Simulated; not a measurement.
# BSe (built on the sites of a database entry of GaS): phonons and vibrational spectra

Aim: the vibrations of BSe (built on the sites of a database entry of GaS), their spectra, and whether the structure is stable.

Main program and level: unnamed code; DFT PBEsol, scalar-relativistic, plane waves, PAW.

The structure was built from a prototype and need not be the compound's stable phase.

**1. The structure**

The structure is trigonal, space group R-3m (No. 166). The conventional cell has a = 3.373 Å, b = 3.373 Å, c = 22.435 Å, α = 90.00°, β = 90.00°, γ = 120.00°. Nearest to B lie 3 Se at 2.19 Å. Se has 3 B at 2.19 Å nearest. Farther neighbours and most contacts between anions are not listed.

**2. Rough relaxation**

A rough relaxation comes first, because large forces or stress need no tight tolerances yet.

input.yaml reads:

```yaml
crystal:
  lattice:
    - [1.68658, 0.97375, 7.47832]
    - [-1.68658, 0.97375, 7.47832]
    - [0.0, -1.9475, 7.47832]
  atoms:
    - { symbol: B, position: [0.94917581, 0.94917581, 0.94917581] }
    - { symbol: B, position: [0.05082419, 0.05082419, 0.05082419] }
    - { symbol: Se, position: [0.23805187, 0.23805187, 0.23805187] }
    - { symbol: Se, position: [0.76194813, 0.76194813, 0.76194813] }
kpoints:
  mp_grid: { grid: [9, 9, 9] }
hamiltonian:
  xc: pbesol
scf:
  occupations: { method: gaussian, width: 0.1 }
output:
  forces: true
  stress: true
  eigenvalues: true
relax:
  adjacent_minimum: "off"
  f_tol: 0.05
  max_steps: 80
  cell: { stress_tol: 0.5 }
```

Command:

```bash
dft run input.yaml --threads 8 --pin off --max-ram 14336MiB --backend cpu --events-out ev --progress --plain --runs-dir out
```

Numbers of over 12 decimals in the logs are rounded to 6 here.

What it wrote:

```text
The last accepted step is kept in <dir> (removed where the run ends without a failure and the disk answers)
[...]
cell:  # Å, volume = 65.1092 Å³
    - [1.619856, 0.935224, 7.163072]
    - [-1.619856, 0.935224, 7.163072]
    - [0, -1.870448, 7.163072]
  atoms:
    - { symbol: B, position: [0.960956, 0.960956, 0.960956] }
    - { symbol: B, position: [0.039044, 0.039044, 0.039044] }
    - { symbol: Se, position: [0.251441, 0.251441, 0.251441] }
    - { symbol: Se, position: [0.748559, 0.748559, 0.748559] }
[key lines of the parts left out:]
SCF converged after 5 iterations
Free energy (F): -11154.418131 eV
Fermi energy:    9.375826 eV
P = ⅓ Tr σ = 0.1542 GPa (1.542 kbar)
```

It took 17 s on 8 threads of Arm Neoverse N1, shared host; peak memory 0.52 GiB; 2 min of CPU time.

Relaxation path:

```csv
step,energy less that of the first step (eV),largest force component (eV/Å),pressure (GPa),volume (Å³)
1,0.0000,1.6805,-14.73,73.69
2,-1.5865,1.0993,-7.93,67.03
3,-0.7523,9.3947,12.53,61.82
4,-1.7818,1.1524,-2.46,64.87
5,-1.8210,0.1023,2.36,62.57
6,-1.8320,0.0855,0.03,63.93
7,-1.8366,0.0157,0.19,65.11
8*,-1.8340,0.0163,0.15,65.11
```

Relaxation steps marked * repeat the geometry before them on a plane-wave basis chosen anew for their cell, so energy and pressure can jump there. Relaxation step 3 was tried and not accepted.

Forces are held to the 12 operations that the run works with; a distortion that breaks them can't arise in this run.

```csv
"conventional cell, symmetrised",before,after,change
a (Å),3.373,3.240,-4.0 %
b (Å),3.373,3.240,-4.0 %
c (Å),22.435,21.489,-4.2 %
volume (Å³/atom),18.42,16.28,-11.6 %
```

The atoms that moved most (Å, as changes of fractional coordinates times the final cell):

```csv
atom,dx,dy,dz,length
Se3,0.000,0.000,0.288,0.288
Se4,0.000,0.000,-0.288,0.288
B2,0.000,0.000,-0.253,0.253
B1,0.000,0.000,0.253,0.253
```

The relaxed structure:

```xyz
4
Lattice="1.6199 0.9352 7.1631 -1.6199 0.9352 7.1631 0.0000 -1.8704 7.1631" Properties=species:S:1:pos:R:3 pbc="T T T"
B     0.0000    0.0000   20.6502
B     0.0000    0.0000    0.8390
Se    0.0000    0.0000    5.4033
Se    0.0000    0.0000   16.0859
```

This step gave:

| Item | Value |
| --- | --- |
| pressure | 0.1542 GPa |
| gap on the k-mesh | 1.833 eV |
| volume per atom | 16.28 Å³ |
| direct gap on mesh | 2.930 eV |

In this step the volume went from 18.42 to 16.28 Å³/atom.

**3. Bringing the structure to rest**

The cell and atoms are relaxed, since residual forces and stress would shift the frequencies.

input.yaml reads:

```yaml
crystal:
  lattice:
    - [1.6198557942, 0.9352241788, 7.1630724491]
    - [-1.6198557942, 0.9352241788, 7.1630724491]
    - [0.0, -1.8704483577, 7.1630724491]
  atoms:
    - { symbol: B, position: [0.9609558963, 0.9609558963, 0.9609558963] }
    - { symbol: B, position: [0.0390441037, 0.0390441037, 0.0390441037] }
    - { symbol: Se, position: [0.2514412788, 0.2514412788, 0.2514412788] }
    - { symbol: Se, position: [0.7485587212, 0.7485587212, 0.7485587212] }
kpoints:
  mp_grid: { grid: [9, 9, 9] }
hamiltonian:
  xc: pbesol
scf:
  occupations: { method: gaussian, width: 0.02 }
output:
  forces: true
  stress: true
  eigenvalues: true
  write_density: true
  write_potential: true
  elf: true
  volumetric_format: npy
relax:
  adjacent_minimum: "off"
  f_tol: 0.005
  max_steps: 80
  cell: { stress_tol: 0.05 }
```

What it wrote:

```text
[...]
Crystal: 4 atoms, lattice volume = 65.109 Å³
Basis set: ecut = 420 eV, 1313 PW (Γ), FFT grids on a1−a2, a2, −a2+a3, exchange–correlation on 48×100×48 points (8 copies of the dense FFT grid, shifted against one another)
Bands: 23, of which v1, the nominal top of the filled ones, is band 19 counted from 1 (18 counted from 0)
Symmetry: 12 space group operations
[...]
k-points: 85 of 729
[...]
SCF iter   1: F=—  HF=-11154.425041 eV  |F-HF|=—  |Δ(HF+E_count)|=         —  Δρ=4.94e-3  dr2=2.81e-2  ethr=1.77e-3  ⟨swp⟩=6.1  Hψ=8559  notcnv=0
[...]
SCF iter   6: F=-11154.418131 eV  HF=-11154.418131 eV  |F-HF|=8.57e-8  |Δ(HF+E_count)|=   2.03e-6  Δρ=1.52e-5  dr2=5.34e-8  ethr=2.63e-10  ⟨swp⟩=6.8  Hψ=13600  notcnv=0
SCF 1 converged in 6 iterations: F = -11154.418131 eV  dr2 = 5.34e-8
[...]
relax step   1: F+E_penalty+E_count = -11154.41813105 eV  Δ(F+E_penalty+E_count) = +0.000e0 eV  max|allowed force component| = 1.620e-2 eV/Å  Δτ_max = 0.0000 Å  P = +0.154 GPa  Ω = 65.109 Å³  (6 SCF iters, dr2 threshold 1.00e-7 eV, accepted)
Crystal: 4 atoms, lattice volume = 65.481 Å³
Basis set: ecut = 420 eV, 1327 PW (Γ), FFT grids on a1−a2, a2, −a2+a3, exchange–correlation on 48×100×48 points (8 copies of the dense FFT grid, shifted against one another)
[...]
SCF iter   5: F=-11154.418568 eV  HF=-11154.418568 eV  |F-HF|=1.10e-8  |Δ(HF+E_count)|=   1.30e-7  Δρ=1.07e-5  dr2=4.21e-8  ethr=1.05e-9  ⟨swp⟩=9.6  Hψ=14063  notcnv=0
SCF 2 converged in 5 iterations: F = -11154.418568 eV  dr2 = 4.21e-8
relax step   2: F+E_penalty+E_count = -11154.41856812 eV  Δ(F+E_penalty+E_count) = -4.371e-4 eV  max|allowed force component| = 1.840e-2 eV/Å  Δτ_max = 0.0088 Å  P = +0.099 GPa  Ω = 65.481 Å³  energy of the carried Pulay correction = -1.865e-4 eV  (5 SCF iters, dr2 threshold 4.00e-7 eV, accepted)
Crystal: 4 atoms, lattice volume = 66.237 Å³
Basis set: ecut = 420 eV, 1333 PW (Γ), FFT grids on a1−a2, a2, −a2+a3, exchange–correlation on 48×100×48 points (8 copies of the dense FFT grid, shifted against one another)
[...]
SCF iter   6: F=-11154.418550 eV  HF=-11154.418550 eV  |F-HF|=6.40e-10  |Δ(HF+E_count)|=   5.39e-9  Δρ=2.17e-6  dr2=1.59e-9  ethr=7.18e-11  ⟨swp⟩=5.4  Hψ=12069  notcnv=0
SCF 3 converged in 6 iterations: F = -11154.418550 eV  dr2 = 1.59e-9
relax step   3: F+E_penalty+E_count = -11154.41854976 eV  Δ(F+E_penalty+E_count) = +1.836e-5 eV  max|allowed force component| = 9.673e-3 eV/Å  Δτ_max = 0.0191 Å  P = -0.036 GPa  Ω = 66.237 Å³  energy of the carried Pulay correction = -5.623e-4 eV  (6 SCF iters, dr2 threshold 6.10e-8 eV, accepted)
[...]
relax step   4: F+E_penalty+E_count = -11154.41857799 eV  Δ(F+E_penalty+E_count) = -2.823e-5 eV  max|allowed force component| = 3.005e-3 eV/Å  Δτ_max = 0.0006 Å  P = -0.002 GPa  Ω = 66.237 Å³  energy of the carried Pulay correction = -5.621e-4 eV  (4 SCF iters, dr2 threshold 2.19e-8 eV, accepted)
Basis set: ecut = 420 eV, 1333 PW (Γ), FFT grids on a1−a2, a2, −a2+a3, exchange–correlation on 48×108×48 points (8 copies of the dense FFT grid, shifted against one another)
[...]
SCF iter   7: F=-11154.419325 eV  HF=-11154.419325 eV  |F-HF|=7.28e-12  |Δ(HF+E_count)|=   1.40e-9  Δρ=5.90e-8  dr2=6.16e-12  ethr=1.00e-12  ⟨swp⟩=6.1  Hψ=8443  notcnv=0
SCF 5 converged in 7 iterations: F = -11154.419325 eV  dr2 = 6.16e-12
relax step   5: F+E_penalty+E_count = -11154.41932493 eV  Δ(F+E_penalty+E_count) = -7.469e-4 eV  max|allowed force component| = 3.078e-3 eV/Å  Δτ_max = 0.0000 Å  P = +0.010 GPa  Ω = 66.237 Å³  stress off target by 3.47e-2 GPa  SCF on the basis re-selected at this cell (its energy is not comparable with the rows above)  (7 SCF iters)
basis re-selected at this cell: Δ(F+E_penalty+E_count) = -7.469e-4 eV, ΔP = +0.013 GPa vs the last step (what re-selecting the basis moved, of the pressure what is left beyond the Pulay correction that the steps carried, after the strain that the cell walked since its last selection, with what the two solves' SCF thresholds leave and, on support functions, any second-order correction that the steps lacked; it is no measure of the basis error at this ecutwfc). The dense FFT grid was sized anew with the basis: this SCF ran on 24×54×24 points, the steps before it on 24×50×24, so part of this shift can come from that change (see relax.cell in the input reference). [rest of the remark cut]
SCF converged after 7 iterations
Free energy (F): -11154.419325 eV
[...]
Internal energy: -11154.419325 eV  (E = F + TS)
E sigma→0 (E₀):  -11154.419325 eV
Fermi energy:    9.110719 eV
[...]
--- Forces (eV/Å), atoms counted from 1 ---
  atom   1  B      0.00000000     0.00000000    -0.00307827
  atom   2  B      0.00000000    -0.00000000     0.00307827
  atom   3  Se     0.00000000    -0.00000000     0.00192694
  atom   4  Se     0.00000000     0.00000000    -0.00192694
  max |Σ_I F_I| component: 2.17e-19 eV/Å
--- Stress (GPa, compression-positive) ---
       -0.001782      -0.000000       0.000000
        0.000000      -0.001782      -0.000000
        0.000000      -0.000000       0.034683
  P = ⅓ Tr σ = 0.0104 GPa (0.104 kbar)
--- Band table (eV; the first three rows and the last of 85) ---
  k-point 0: bands = [... 15 lower, 6.5775, 6.7997, 7.3163, 7.3163, 11.4409, 11.4409, 11.7052, 11.7150]
  k-point 1: bands = [... 15 lower, 6.0200, 6.1421, 6.9384, 6.9977, 10.9106, 11.8805, 12.1967, 12.9025]
  k-point 2: bands = [... 15 lower, 5.2977, 5.3476, 6.3033, 6.8428, 10.3843, 11.5152, 12.6880, 13.4909]
  k-point 84: bands = [... 15 lower, 6.0104, 6.1245, 7.0265, 8.0168, 11.1045, 11.8522, 12.1765, 12.9286]
--- Relaxed structure (4 steps of the walk, 4 accepted, 1 SCFs on fresh bases) ---
[...]
cell:  # Å, volume = 66.2368 Å³
    - [1.619286, 0.934895, 7.292250]
    - [-1.619286, 0.934895, 7.292250]
    - [0, -1.869791, 7.292250]
  atoms:
    - { symbol: B, position: [0.961606, 0.961606, 0.961606] }
    - { symbol: B, position: [0.038394, 0.038394, 0.038394] }
    - { symbol: Se, position: [0.252746, 0.252746, 0.252746] }
    - { symbol: Se, position: [0.747254, 0.747254, 0.747254] }
```

Wall time 9.7 s (8 threads); peak memory 0.51 GiB; 69 s of CPU time.

Relaxation path:

```csv
step,energy less that of the first step (eV),largest force component (eV/Å),pressure (GPa),volume (Å³)
1,0.0000,0.0162,0.15,65.11
2,-0.0004,0.0184,0.10,65.48
3,-0.0004,0.0097,-0.04,66.24
4,-0.0004,0.0030,0.00,66.24
5*,-0.0012,0.0031,0.01,66.24
```

Relaxation steps marked * repeat the geometry before them on a plane-wave basis chosen anew for their cell, so energy and pressure can jump there.

Forces are held to the 12 operations that the run works with; a distortion that breaks them can't arise in this run.

```csv
"conventional cell, symmetrised",before,after,change
a (Å),3.240,3.239,-0.0 %
b (Å),3.240,3.239,-0.0 %
c (Å),21.489,21.877,+1.8 %
volume (Å³/atom),16.28,16.56,+1.7 %
```

The atoms that moved most (Å, as changes of fractional coordinates times the final cell):

```csv
atom,dx,dy,dz,length
Se3,0.000,0.000,0.029,0.029
Se4,0.000,0.000,-0.029,0.029
B2,0.000,0.000,-0.014,0.014
B1,0.000,0.000,0.014,0.014
```

The relaxed structure:

```xyz
4
Lattice="1.6193 0.9349 7.2923 -1.6193 0.9349 7.2923 0.0000 -1.8698 7.2923" Properties=species:S:1:pos:R:3 pbc="T T T"
B     0.0000    0.0000   21.0368
B     0.0000    0.0000    0.8399
Se    0.0000    0.0000    5.5293
Se    0.0000    0.0000   16.3475
```

Numbers from this step:

| Item | Value |
| --- | --- |
| pressure | 0.01037 GPa |
| gap on the k-mesh | 1.955 eV |
| volume per atom | 16.56 Å³ |
| direct gap on mesh | 2.975 eV |

ELF in the ac plane of the conventional cell at fractional y = 0.000, with atoms of B and Se within 0.2 Å of it. It is the smooth field of the valence electrons, not physical close to the nuclei.

Ten even steps from '0' (0.01) to '9' (0.82), each cell a mean:
```
55675432346765
34678777788753
11235788875311
00001233321000
98764100025789
67998521368987
56788754578875
33334444443333
00023567653100
00246899986310
00135788865210
00001222221000
00012344331000
00136788875210
00146899986310
00013456542100
44444444444444
45788754578865
88998421268998
77642100013567
00002344431000
12346788875422
23678776778753
77775321236777
```
Columns run along a (3.2 Å), rows up along c (21.9 Å), edges of the conventional cell, whose origin can differ from the input's. Atoms in or near the plane, at fractional coordinates: B at (0.00, 0.96), B at (0.00, 0.04), Se at (0.00, 0.25), Se at (0.00, 0.75).

Valence density in the ac plane of the conventional cell at fractional y = 0.000, with atoms of B and Se within 0.2 Å of it. It is the smooth field of the valence electrons, not physical close to the nuclei.

Values in e/Å³, 24 rows by 14 columns, each cell a mean:
```
 1  1  1  0  0  0  0  0  0  0  0  0  1  1
 0  0  0  0  0  0  0  0  0  0  0  0  0  0
 0  0  0  0  0  0  0  0  0  0  0  0  0  0
 0  0  0  0  0  0  0  0  0  0  0  0  0  0
 0  0  0  0  0  0  0  0  0  0  0  0  0  0
15  9  3  1  0  0  0  0  0  0  1  1  5 11
13  8  3  1  1  0  0  0  0  0  1  1  4 10
 0  0  0  0  0  0  0  0  0  0  0  0  0  0
 0  0  0  0  0  0  0  0  0  0  0  0  0  0
 0  0  0  0  0  1  1  1  1  0  0  0  0  0
 0  0  0  0  0  0  0  0  0  0  0  0  0  0
 0  0  0  0  0  0  0  0  0  0  0  0  0  0
 0  0  0  0  0  0  0  0  0  0  0  0  0  0
 0  0  0  0  0  0  0  0  0  0  0  0  0  0
 0  0  0  0  0  1  1  1  1  0  0  0  0  0
 0  0  0  0  0  0  0  0  0  0  0  0  0  0
 0  0  0  0  0  0  0  0  0  0  0  0  0  0
20 12  4  1  1  0  0  0  0  0  1  2  6 15
 8  5  2  1  0  0  0  0  0  0  0  1  3  6
 0  0  0  0  0  0  0  0  0  0  0  0  0  0
 0  0  0  0  0  0  0  0  0  0  0  0  0  0
 0  0  0  0  0  0  0  0  0  0  0  0  0  0
 0  1  1  0  0  0  0  0  0  0  0  1  1  0
 1  1  1  0  0  0  0  0  0  0  0  0  1  1
```
Columns run along a (3.2 Å), rows up along c (21.9 Å), edges of the conventional cell, whose origin can differ from the input's. Atoms in or near the plane, at fractional coordinates: B at (0.00, 0.96), B at (0.00, 0.04), Se at (0.00, 0.25), Se at (0.00, 0.75).

Electrostatic potential energy in the ac plane of the conventional cell at fractional y = 0.000, with atoms of B and Se within 0.2 Å of it. With pseudopotentials it is smooth inside the atoms' cores, unlike the true potential.

Values in eV, 24 rows by 14 columns, each cell a mean:
```
-15 -14  -9   1   7   9  10  10  10   9   6  -2 -12 -14
 -8  -7  -3   3   4   2  -1  -2   0   3   4   2  -5  -7
 11  11  10  10   8   6   4   3   5   7   9  10  11  11
 13  13  13  12  12  12  12  12  12  12  12  12  13  13
  8   9  10  11  12  12  12  12  12  12  11  11  10   9
 -4  -6  -9  -7   1   8  10  10   9   6  -2  -8  -8  -5
 -6  -7  -9  -7   1   6   7   7   7   5  -2  -8  -8  -7
  8   8   9  10  10   9   8   8   8   9  10  10   9   8
 11  11  11  10   9   8   7   7   7   8  10  11  11  11
 11  10   9   8   6   2  -1  -3  -1   3   6   8  10  10
 11  11  10  10   8   6   4   4   5   7   9  10  11  11
 12  12  12  12  12  12  12  12  12  12  12  12  12  12
 12  12  12  12  12  12  12  12  12  12  12  12  12  12
 11  11  10   9   7   4   2   1   2   5   8   9  10  11
 11  10  10   8   6   3   0  -1   1   4   7   9  10  11
 12  11  11  11  10   9   8   8   8   9  10  11  11  12
  4   4   7   8   9   8   8   7   8   8   9   8   6   4
 -3  -5 -10 -10  -1   6   7   7   7   4  -4 -11  -8  -5
 -5  -6  -6  -4   4   9  10  11  10   8   2  -5  -6  -5
 11  11  11  12  12  12  12  13  12  12  12  12  11  11
 12  12  12  12  12  12  12  12  12  12  12  12  12  12
 10  10  10   9   7   4   1   0   2   5   8   9  10  10
-12 -11  -7   1   4   4   2   1   2   4   4  -1  -9 -12
-12 -10  -6   3   8  10  11  11  11  10   7   1  -8 -11
```
Columns run along a (3.2 Å; values clipped at the 3rd and 97th percentile), rows up along c (21.9 Å), edges of the conventional cell, whose origin can differ from the input's. Atoms in or near the plane, at fractional coordinates: B at (0.00, 0.96), B at (0.00, 0.04), Se at (0.00, 0.25), Se at (0.00, 0.75).

In this step the volume went from 16.28 to 16.56 Å³/atom.

**4. Tight relaxation, k-mesh 9×9×9**

Phonons need a cell at rest on their own settings, so the relaxation is repeated with tight tolerances on forces and stress, using the mesh and the filling of the phonon run that follows.

input.yaml reads:

```yaml
crystal:
  lattice:
    - [1.6192863044, 0.9348953837, 7.2922500452]
    - [-1.6192863044, 0.9348953837, 7.2922500452]
    - [0.0, -1.8697907675, 7.2922500452]
  atoms:
    - { symbol: B, position: [0.9616057561, 0.9616057561, 0.9616057561] }
    - { symbol: B, position: [0.0383942439, 0.0383942439, 0.0383942439] }
    - { symbol: Se, position: [0.2527459312, 0.2527459312, 0.2527459312] }
    - { symbol: Se, position: [0.7472540688, 0.7472540688, 0.7472540688] }
kpoints:
  mp_grid: { grid: [9, 9, 9] }
hamiltonian:
  xc: pbesol
scf:
  occupations: { method: fixed }
output:
  forces: true
  stress: true
  eigenvalues: true
relax:
  adjacent_minimum: "off"
  f_tol: 0.001
  max_steps: 60
  cell: { stress_tol: 0.01 }
```

What it wrote:

```text
[...]
Crystal: 4 atoms, lattice volume = 66.237 Å³
Basis set: ecut = 420 eV, 1333 PW (Γ), FFT grids on a1−a3, a2−a3, a3, exchange–correlation on 48×48×108 points (8 copies of the dense FFT grid, shifted against one another)
Bands: 23, of which v1, the nominal top of the filled ones, is band 19 counted from 1 (18 counted from 0)
Symmetry: 12 space group operations
[...]
--- Relaxed structure (5 steps of the walk, 5 accepted, 2 SCFs on fresh bases) ---
[...]
cell:  # Å, volume = 66.4580 Å³
    - [1.619236, 0.934867, 7.317053]
    - [-1.619236, 0.934867, 7.317053]
    - [0, -1.869733, 7.317053]
  atoms:
    - { symbol: B, position: [0.961731, 0.961731, 0.961731] }
    - { symbol: B, position: [0.038269, 0.038269, 0.038269] }
    - { symbol: Se, position: [0.253015, 0.253015, 0.253015] }
    - { symbol: Se, position: [0.746985, 0.746985, 0.746985] }
[key lines of the parts left out:]
SCF converged after 7 iterations
Free energy (F): -11154.419345 eV
Fermi energy:    8.072987 eV
P = ⅓ Tr σ = 0.0000 GPa (0.000 kbar)
```

Elapsed: 12 s, on 8 threads; peak memory 0.5 GiB; 83 s of CPU time.

Step by step:

```csv
step,energy less that of the first step (eV),largest force component (eV/Å),pressure (GPa),volume (Å³)
1,0.0000,0.0031,0.01,66.24
2,0.0000,0.0021,0.00,66.29
3,0.0001,0.0015,0.00,66.37
4,0.0001,0.0006,0.00,66.39
5*,0.0000,0.0005,0.00,66.39
6,0.0000,0.0004,0.00,66.46
7*,0.0000,0.0004,0.00,66.46
```

Relaxation steps marked * repeat the geometry before them on a plane-wave basis chosen anew for their cell, so energy and pressure can jump there.

Forces are held to the 12 operations that the run works with; a distortion that breaks them can't arise in this run.

```csv
"conventional cell, symmetrised",before,after,change
a (Å),3.239,3.238,-0.0 %
b (Å),3.239,3.238,-0.0 %
c (Å),21.877,21.951,+0.3 %
volume (Å³/atom),16.56,16.61,+0.3 %
```

The relaxed structure:

```xyz
4
Lattice="1.6192 0.9349 7.3171 -1.6192 0.9349 7.3171 0.0000 -1.8697 7.3171" Properties=species:S:1:pos:R:3 pbc="T T T"
B     0.0000    0.0000   21.1111
B     0.0000    0.0000    0.8400
Se    0.0000    0.0000    5.5540
Se    0.0000    0.0000   16.3972
```

This step gave:

```yaml
pressure: 4.27e-5 GPa
gap_on_the_k_mesh: 1.976 eV
volume_per_atom: 16.61 Å³
direct_gap_on_mesh: 2.982 eV
```

The largest force component left is 0.37 meV/Å and the pressure is 0.000 GPa, within the tolerances set. The cell now holds 16.61 Å³/atom.

(Continued in part 2 of 3.)

[Logs are printed without paths, hosts, clocks, repeated set-up lines and the standing remarks that a program may print on its own settings, such as how far it seeks lower states.]

[Hosts, paths, dates, database ids (printed as entryN), source tags and the programs' standing remarks are cut or masked in the printed files.]
